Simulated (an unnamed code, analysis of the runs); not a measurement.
# Scatterers in a linear C chain, part 4 of 5

Which defect blocks the current most, and in which spin?

unnamed code; DFT LDA, plane waves, PAW; relaxation of a chain's period (the session's first sound run).

So far, transmission at the energy nearest the Fermi level, one spin: step 5 (the open system, 18 atoms, defect HH set into the chain) 0.0329; step 8 (17 atoms, defect H set into the chain) 0.168.

## Step 9: Conductance and thermopower from T(E), 17 atoms

This step: Landauer integrals over the computed T(E), interpolated linearly between its energies (analysis of the runs above).

Numbers from this step:

* conductance at 300 K, interpolated from T(E): 0.1681 G₀
* thermopower at 300 K: 0.4548 μV/K
* Lorenz number over L0: 0.9990

T(E) held rigid; rough near sharp steps of T(E). The conductance at 300 K by shift of the leads' level:

```csv
shift of the leads' level (eV),conductance at 300 K (G₀)
-1.65,0.116
-1.55,0.124
-1.45,0.131
-1.40,0.135
-1.30,0.142
-1.20,0.148
-1.10,0.154
-1.05,0.156
-0.95,0.160
-0.85,0.164
-0.75,0.166
-0.65,0.168
-0.60,0.169
-0.50,0.170
-0.40,0.170
-0.30,0.170
-0.20,0.170
-0.15,0.169
-0.05,0.169
0.05,0.168
0.15,0.166
0.20,0.166
0.30,0.164
0.40,0.163
0.50,0.162
0.60,0.161
0.65,0.161
0.75,0.160
0.85,0.160
0.95,0.160
1.05,0.160
1.10,0.161
1.20,0.162
1.30,0.163
1.40,0.166
1.45,0.167
1.55,0.170
1.65,0.174
```

T(E) held rigid; rough near sharp steps of T(E). Thermopower at 300 K against shift of the leads' level:

shift of the leads' level (eV), thermopower at 300 K (μV/K) and a bar from the least value:
```
    -1.65      -5.03 
    -1.55      -4.61 ##
    -1.45      -4.14 #####
    -1.40      -3.89 ######
    -1.30      -3.39 #########
    -1.20      -2.88 ###########
    -1.10      -2.40 ##############
    -1.05      -2.17 ###############
    -0.95      -1.73 ##################
    -0.85      -1.34 ####################
    -0.75      -0.99 ######################
    -0.65      -0.68 #######################
    -0.60      -0.55 ########################
    -0.50      -0.30 #########################
    -0.40      -0.09 ##########################
    -0.30       0.09 ###########################
    -0.20       0.24 ############################
    -0.15       0.30 #############################
    -0.05       0.41 #############################
     0.05       0.49 ##############################
     0.15       0.54 ##############################
     0.20       0.56 ##############################
     0.30       0.57 ##############################
     0.40       0.55 ##############################
     0.50       0.49 ##############################
     0.60       0.41 #############################
     0.65       0.36 #############################
     0.75       0.23 ############################
     0.85       0.08 ###########################
     0.95      -0.11 ##########################
     1.05      -0.31 #########################
     1.10      -0.42 #########################
     1.20      -0.65 #######################
     1.30      -0.89 ######################
     1.40      -1.15 #####################
     1.45      -1.28 ####################
     1.55      -1.54 ###################
     1.65      -1.81 #################
```

The two levels move by half the bias each and T(E) is held rigid. The current from the zero-bias T(E) by bias:

```csv
bias (V),current from the zero-bias T(E) (μA)
0.000,0
0.100,1.30
0.200,2.60
0.300,3.91
0.400,5.21
0.500,6.51
0.600,7.80
0.700,9.10
0.800,10.4
0.900,11.7
1.000,13.0
1.100,14.3
1.200,15.5
1.300,16.8
1.400,18.1
1.500,19.3
1.600,20.6
1.700,21.9
1.800,23.1
1.900,24.4
2.000,25.6
```

The thermopower is 0.455 μV/K. The Lorenz ratio is 1.00, where the Wiedemann-Franz law gives 1. Moving the level by up to 0.1 eV either way gives 0.36 to 0.52 μV/K.

## Step 10: Relaxing the junction, 16 atoms, defect one C replaced by N

This step: DFT LDA, plane waves, PAW; relaxation of a junction in a chain, ends held (unnamed code).

System of this step: linear C chain, one C replaced by N. The cell holds 16 atoms: 15 C and 1 N. Its edges and angles: a = 7.500 Å, b = 7.500 Å, c = 20.317 Å, α = 90.0°, β = 90.0°, γ = 90.0°. Regions: held atoms, 7 atoms (7 C); free atoms, 9 atoms (8 C and 1 N). Vacuum lies along a and b. The structure's axis is c.

9 atoms at the defect are free to relax, while 7 stay where the perfect chain has them, so that the ends still repeat as a lead.

File input.yaml:

```yaml
crystal:
  lattice:
    - [7.5, 0.0, 0.0]
    - [0.0, 7.5, 0.0]
    - [0.0, 0.0, 20.3167574274]
  atoms:
    - { symbol: C, position: [0.5, 0.5, 0.0] }
    - { symbol: C, position: [0.5, 0.5, 0.062776865] }
    - { symbol: C, position: [0.5, 0.5, 0.12555373] }
    - { symbol: C, position: [0.5, 0.5, 0.188330595] }
    - { symbol: C, position: [0.5, 0.5, 0.25110746] }
    - { symbol: C, position: [0.5, 0.5, 0.313884325] }
    - { symbol: C, position: [0.5, 0.5, 0.37666119] }
    - { symbol: C, position: [0.5, 0.5, 0.439438055] }
    - { symbol: "N", position: [0.5, 0.5, 0.5] }
    - { symbol: C, position: [0.5, 0.5, 0.560561945] }
    - { symbol: C, position: [0.5, 0.5, 0.62333881] }
    - { symbol: C, position: [0.5, 0.5, 0.686115675] }
    - { symbol: C, position: [0.5, 0.5, 0.74889254] }
    - { symbol: C, position: [0.5, 0.5, 0.811669405] }
    - { symbol: C, position: [0.5, 0.5, 0.87444627] }
    - { symbol: C, position: [0.5, 0.5, 0.937223135] }
kpoints:
  mp_grid: { grid: [1, 1, 3] }
scf:
  occupations: { method: fermi_dirac, width: 0.05 }
hamiltonian:
  xc: lda
relax:
  constraints: [{ sites: [0, 1, 2, 3, 13, 14, 15] }]
  f_tol: 0.03
  max_steps: 40
```

Started as:

```
$ dft run input.yaml --threads 4 --pin off --max-ram 8192MiB --backend cpu --events-out ev --progress --plain --runs-dir out
```

Numbers of over 12 decimals in the logs are rounded to 6 here.

What it wrote:

```text
[...]
Crystal: 16 atoms, lattice volume = 1142.818 Å³
Basis set: ecut = 420 eV, 22363 PW (Γ)
Bands: 49, of which v1, the nominal top of the filled ones, is band 33 counted from 1 (32 counted from 0)
Symmetry: 16 space group operations
[...]
k-points: 2 of 3
[...]
SCF iter   1: F=—  HF=-4000.105049 eV  |F-HF|=—  |Δ(HF+E_count)|=         —  Δρ=5.34e-3  dr2=4.59e-1  ethr=1.77e-3  ⟨swp⟩=15.0  Hψ=713  notcnv=0  defer=10
[...]
SCF iter   7: F=-4000.099214 eV  HF=-4000.099214 eV  |F-HF|=2.94e-7  |Δ(HF+E_count)|=   5.04e-5  Δρ=3.63e-5  dr2=1.15e-5  ethr=3.46e-8  ⟨swp⟩=4.0  Hψ=376  notcnv=0
SCF 1 converged in 7 iterations: F = -4000.099214 eV  dr2 = 1.15e-5
[...]
relax step   1: F+E_penalty+E_count = -4000.09921355 eV  Δ(F+E_penalty+E_count) = +0.000e0 eV  max|allowed force component| = 1.210e0 eV/Å  Δτ_max = 0.0000 Å  (7 SCF iters, dr2 threshold 2.25e-5 eV, accepted)
[...]
SCF iter   5: F=-4000.113699 eV  HF=-4000.113741 eV  |F-HF|=4.24e-5  |Δ(HF+E_count)|=   4.31e-5  Δρ=4.67e-5  dr2=5.58e-5  ethr=1.41e-7  ⟨swp⟩=3.0  Hψ=338  notcnv=0
SCF 2 converged in 5 iterations: F = -4000.113699 eV  dr2 = 5.58e-5
[...]
relax step   2: F+E_penalty+E_count = -4000.11369868 eV  Δ(F+E_penalty+E_count) = -1.449e-2 eV  max|allowed force component| = 3.951e-1 eV/Å  Δτ_max = 0.0099 Å  (5 SCF iters, dr2 threshold 9.15e-5 eV, accepted)
SCF iter   1: F=—  HF=-4000.117230 eV  |F-HF|=—  |Δ(HF+E_count)|=         —  Δρ=5.08e-4  dr2=4.29e-3  ethr=3.07e-5  ⟨swp⟩=2.5  Hψ=196  notcnv=0  defer=20
[...]
SCF iter   6: F=-4000.115752 eV  HF=-4000.115751 eV  |F-HF|=6.28e-7  |Δ(HF+E_count)|=   4.41e-7  Δρ=5.79e-6  dr2=3.61e-7  ethr=1.50e-8  ⟨swp⟩=4.0  Hψ=275  notcnv=0
SCF 3 converged in 6 iterations: F = -4000.115752 eV  dr2 = 3.61e-7
relax step   3: F+E_penalty+E_count = -4000.11575187 eV  Δ(F+E_penalty+E_count) = -2.053e-3 eV  max|allowed force component| = 3.901e-2 eV/Å  Δτ_max = 0.0034 Å  (6 SCF iters, dr2 threshold 9.76e-6 eV, accepted)
SCF iter   1: F=—  HF=-4000.116115 eV  |F-HF|=—  |Δ(HF+E_count)|=         —  Δρ=3.33e-5  dr2=1.27e-5  ethr=4.61e-7  ⟨swp⟩=1.0  Hψ=130  notcnv=0  defer=20
[...]
SCF iter   5: F=-4000.115768 eV  HF=-4000.115768 eV  |F-HF|=3.68e-8  |Δ(HF+E_count)|=   2.34e-8  Δρ=1.34e-6  dr2=5.65e-8  ethr=1.54e-10  ⟨swp⟩=4.0  Hψ=289  notcnv=0
SCF 4 converged in 5 iterations: F = -4000.115768 eV  dr2 = 5.65e-8
relax step   4: F+E_penalty+E_count = -4000.11576789 eV  Δ(F+E_penalty+E_count) = -1.603e-5 eV  max|allowed force component| = 6.837e-3 eV/Å  Δτ_max = 0.0003 Å  (5 SCF iters, accepted)
SCF converged after 5 iterations
Free energy (F): -4000.115768 eV
[...]
Internal energy: -4000.076268 eV  (E = F + TS)
E sigma→0 (E₀):  -4000.096018 eV
Entropy (-TS):   -0.039500 eV (-2.469 meV/atom)
Fermi energy:    -3.984439 eV
[...]
--- Forces (eV/Å), atoms counted from 1 ---
  atom   1  C      0.00000000     0.00000000     0.00000000
  atom   2  C      0.00000000     0.00000000    -0.15493540
  atom   3  C      0.00000000     0.00000000     0.33596362
  atom   4  C      0.00000000     0.00000000    -0.06722319
  atom   5  C      0.00000000     0.00000000    -0.00010340
  atom   6  C      0.00000000     0.00000000     0.00214134
  atom   7  C      0.00000000     0.00000000    -0.00174977
  atom   8  C      0.00000000     0.00000000    -0.00683735
  atom   9  N      0.00000000     0.00000000     0.00000000
  atom  10  C      0.00000000     0.00000000     0.00683735
  atom  11  C      0.00000000     0.00000000     0.00174977
  atom  12  C      0.00000000     0.00000000    -0.00214134
  atom  13  C      0.00000000     0.00000000     0.00010340
  atom  14  C      0.00000000     0.00000000     0.06722319
  atom  15  C      0.00000000     0.00000000    -0.33596362
  atom  16  C      0.00000000     0.00000000     0.15493540
  max |Σ_I F_I| component: 5.55e-17 eV/Å
--- Relaxed structure (4 steps of the walk, 4 accepted, 0 SCFs on fresh bases) ---
  F+E_penalty+E_count = -4000.11576789 eV   max|allowed force component| = 6.837e-3 eV/Å
  atoms:
    - { symbol: C, position: [0.5, 0.5, 0.0] }
    - { symbol: C, position: [0.5, 0.5, 0.062776865] }
    - { symbol: C, position: [0.5, 0.5, 0.12555373] }
    - { symbol: C, position: [0.5, 0.5, 0.188330595] }
    - { symbol: C, position: [0.5, 0.5, 0.251438] }
    - { symbol: C, position: [0.5, 0.5, 0.314006] }
    - { symbol: C, position: [0.5, 0.5, 0.377309] }
    - { symbol: C, position: [0.5, 0.5, 0.439582] }
    - { symbol: N, position: [0.5, 0.5, 0.5] }
    - { symbol: C, position: [0.5, 0.5, 0.560418] }
    - { symbol: C, position: [0.5, 0.5, 0.622691] }
    - { symbol: C, position: [0.5, 0.5, 0.685994] }
    - { symbol: C, position: [0.5, 0.5, 0.748562] }
    - { symbol: C, position: [0.5, 0.5, 0.811669] }
    - { symbol: C, position: [0.5, 0.5, 0.87444627] }
    - { symbol: C, position: [0.5, 0.5, 0.937223135] }
```

Elapsed: 5 s, on 4 threads of AMD EPYC 9R14 (Zen 4), shared host; peak memory 1 GiB; 18 s of CPU time.

This run has no spin polarisation although its electron count is odd.

Relaxation path:

```csv
step,energy less that of the first step (eV),largest force component (eV/Å)
1,0.0000,1.2098
2,-0.0145,0.3951
3,-0.0165,0.0390
4,-0.0166,0.0068
```

The run keeps the 16 symmetry operations that it works with, so distortions that break them were not tested.

The atoms that moved most (Å):

```csv
atom,dx,dy,dz,length
C11,0.000,0.000,-0.013,0.013
C7,0.000,0.000,0.013,0.013
C13,0.000,0.000,-0.007,0.007
C5,0.000,0.000,0.007,0.007
```

Numbers from this step:

| Property | Result |
| --- | --- |
| energy at zero smearing | -4000.0960 eV |

The largest force component on a free atom ends at 0.007 eV/Å, under the limit of 0.03. N ends nearest to C at 1.23 Å and C at 1.23 Å.

## Step 11: Transmission between the leads, 16 atoms, defect one C replaced by N

This step: DFT LDA, plane waves, PAW; transmission of a junction in a chain (unnamed code).

The transmission is computed for this geometry in the same way.

File input.yaml:

```yaml
crystal:
  lattice:
    - [7.5, 0.0, 0.0]
    - [0.0, 7.5, 0.0]
    - [0.0, 0.0, 20.3167574274]
  atoms:
    - { symbol: C, position: [0.5, 0.5, 0.0] }
    - { symbol: C, position: [0.5, 0.5, 0.062776865] }
    - { symbol: C, position: [0.5, 0.5, 0.12555373] }
    - { symbol: C, position: [0.5, 0.5, 0.188330595] }
    - { symbol: C, position: [0.5, 0.5, 0.2514380141] }
    - { symbol: C, position: [0.5, 0.5, 0.3140064214] }
    - { symbol: C, position: [0.5, 0.5, 0.3773091272] }
    - { symbol: C, position: [0.5, 0.5, 0.4395819318] }
    - { symbol: "N", position: [0.5, 0.5, 0.5] }
    - { symbol: C, position: [0.5, 0.5, 0.5604180682] }
    - { symbol: C, position: [0.5, 0.5, 0.6226908728] }
    - { symbol: C, position: [0.5, 0.5, 0.6859935786] }
    - { symbol: C, position: [0.5, 0.5, 0.7485619859] }
    - { symbol: C, position: [0.5, 0.5, 0.811669405] }
    - { symbol: C, position: [0.5, 0.5, 0.87444627] }
    - { symbol: C, position: [0.5, 0.5, 0.937223135] }
kpoints:
  mp_grid: { grid: [1, 1, 6] }
scf:
  occupations: { method: fermi_dirac, width: 0.05 }
hamiltonian:
  xc: lda
output:
  transmission:
    e_range: [-2, 2]
    de: 0.035
    kmesh: [1, 1]
    reduced_basis: true
    leads: [[15, 0]]
  dos: { projected: true, e_range: [-4, 3] }
  write_potential: true
  write_density: true
  volumetric_format: npy
```

What it wrote:

```text
[...]
Crystal: 16 atoms, lattice volume = 1142.818 Å³
Basis set: ecut = 420 eV, 22363 PW (Γ)
Bands: 49, of which v1, the nominal top of the filled ones, is band 33 counted from 1 (32 counted from 0)
Symmetry: 16 space group operations
[...]
k-points: 4 of 6
[...]
SCF iter   1: F=—  HF=-4000.091368 eV  |F-HF|=—  |Δ(HF+E_count)|=         —  Δρ=5.29e-3  dr2=4.53e-1  ethr=1.77e-3  ⟨swp⟩=13.5  Hψ=1340  notcnv=0  defer=20
[...]
SCF iter   7: F=-4000.085423 eV  HF=-4000.085422 eV  |F-HF|=4.81e-8  |Δ(HF+E_count)|=   7.55e-7  Δρ=1.46e-6  dr2=3.87e-8  ethr=1.54e-10  ⟨swp⟩=23.8  Hψ=1238  notcnv=0
SCF 1 converged in 7 iterations: F = -4000.085423 eV  dr2 = 3.87e-8
[...]
transmission: 26 of 156 steps passed
transmission: 52 of 156 steps passed
[...]
transmission: 156 of 156 steps passed
[...]
SCF converged after 7 iterations
Free energy (F): -4000.085423 eV
[...]
Internal energy: -4000.047078 eV  (E = F + TS)
E sigma→0 (E₀):  -4000.066250 eV
Entropy (-TS):   -0.038345 eV (-2.397 meV/atom)
Fermi energy:    -3.743467 eV
[...]
--- Band table (eV) ---
  k-point 0: bands = [... 29 lower, -6.3594, -4.2473, -4.2473, -4.0327, -4.0327, -1.3883, -1.3883, -1.0681, ... 12 higher]
  k-point 1: bands = [... 29 lower, -6.0987, -4.5761, -4.5761, -3.6889, -3.6889, -1.7634, -1.7634, -0.6808, ... 12 higher]
  k-point 2: bands = [... 29 lower, -5.7531, -4.9736, -4.9736, -3.2500, -3.2500, -2.2414, -2.2414, -0.1648, ... 12 higher]
  k-point 3: bands = [... 29 lower, -5.4572, -5.2867, -5.2867, -2.9139, -2.9139, -2.5909, -2.5909, 0.1752, ... 12 higher]
--- Transmission ---
  basis      : 497 plane waves across, 26 finite elements along
  points     : 1, standing for a mesh of 1 x 1
[...]
filled         : 69.0 meV over the level at which it is neutral
    channels       : 2.000000e0 a spin
[...]
junction   : crystal 0 to crystal 0, 0.11 to 19.15 Å
    transmission   : 1.840676e0 a spin
[...]
conductance    : 2.5348e14 S/m² at 300 K (2.5348e14 on every other energy)
[...]
resistance     : 3.1514e-4 Ω µm² beyond half of each lead's own
```

Run time: 10 s. Hardware: 4 threads; peak memory 1.6 GiB; 35 s of CPU time.

This step gave:

| Item | Value |
| --- | --- |
| energy at zero smearing | -4000.0663 eV |
| transmission at the energy nearest the Fermi level, one spin | 1.841 |
| step of the lead's Hamiltonian | 11.8 meV |
| conductance of the junction | 1.840 G₀ |

Table of transmission, one spin by energy, zero at the Fermi level:

```csv
energy (eV),"transmission, one spin"
-2.000,1.89
-1.895,1.89
-1.790,1.89
-1.685,1.89
-1.615,1.89
-1.510,1.90
-1.405,1.90
-1.300,1.90
-1.265,1.90
-1.195,1.90
-1.090,1.90
-0.985,1.89
-0.915,1.89
-0.810,1.89
-0.705,1.89
-0.600,1.88
-0.495,1.88
-0.390,1.87
-0.285,1.86
-0.215,1.86
-0.110,1.85
-0.005,1.84
0.100,1.83
0.205,1.82
0.310,1.81
0.415,1.81
0.485,1.80
0.590,1.79
0.695,1.78
0.800,1.78
0.905,1.77
1.010,1.77
1.115,1.77
1.185,1.76
1.290,1.76
1.395,1.76
1.500,1.76
1.605,1.76
1.710,1.77
1.815,1.77
1.885,1.77
```

The open channels of the lead, one spin stays at 2 for energy from -2 to 1.99 eV.

Projected DOS an atom over height of the atomic layer and energy from the Fermi level. Layers: C C C C C C C C N C C C C C C C (hydrogen named only where alone); broadened by a Gaussian of 0.15 eV, since few k-points sample the long cell.

Ten even steps from '_' (0.033 states/eV) to '@' (0.587 states/eV), each cell a mean:
```
++__==::----..==__==..----::==__
::__::__....__::__::__....__::__
__::__::__....__..__....__::__::
__++..==..----::--::----..==..++
..==..==::--::::::::::--::==..==
..==..==..==::--..--::==..==..==
__++__++__++..==__==..++__++__++
..::..::..::....__....::..::..::
++__==..==..==..--..==..==..==__
++::==::==::==::::::==::==::==::
==::==::--------..--------::==::
++..==::--==..==__==..==--::==..
::::::::::::::::..::::::::::::::
..++::--++..++..--..++..++--::++
::++----++::++--::--++::++----++
::++==::**::==++..++==::**::==++
::----::==::----..----::==::----
**::--**::--**..::..**--::**--::
##==--##==--##==::==##--==##--==
##--::##++::**++..++**::++##::--
----==--::==++::..::++==::--==--
::**@@==::%%%%::--::%%%%::==@@**
```
Columns: height of the atomic layer (Å) from 0 to 19.0; rows upwards: energy from the Fermi level (eV) from -3.98 to 1.47.

The conductance is 1.84 G₀, with 2 channels a spin open in the lead. The lead's Hamiltonian steps by 11.8 meV, which the program lets pass, though it counts in the error estimate.

[end of part 4 of 5]

[Logs are printed without paths, hosts, clocks, repeated set-up lines and the standing remarks that a program may print on its own settings, such as how far it seeks lower states.]

[Hosts, paths, dates, database ids (printed as entryN), source tags and the programs' standing remarks are cut or masked in the printed files.]
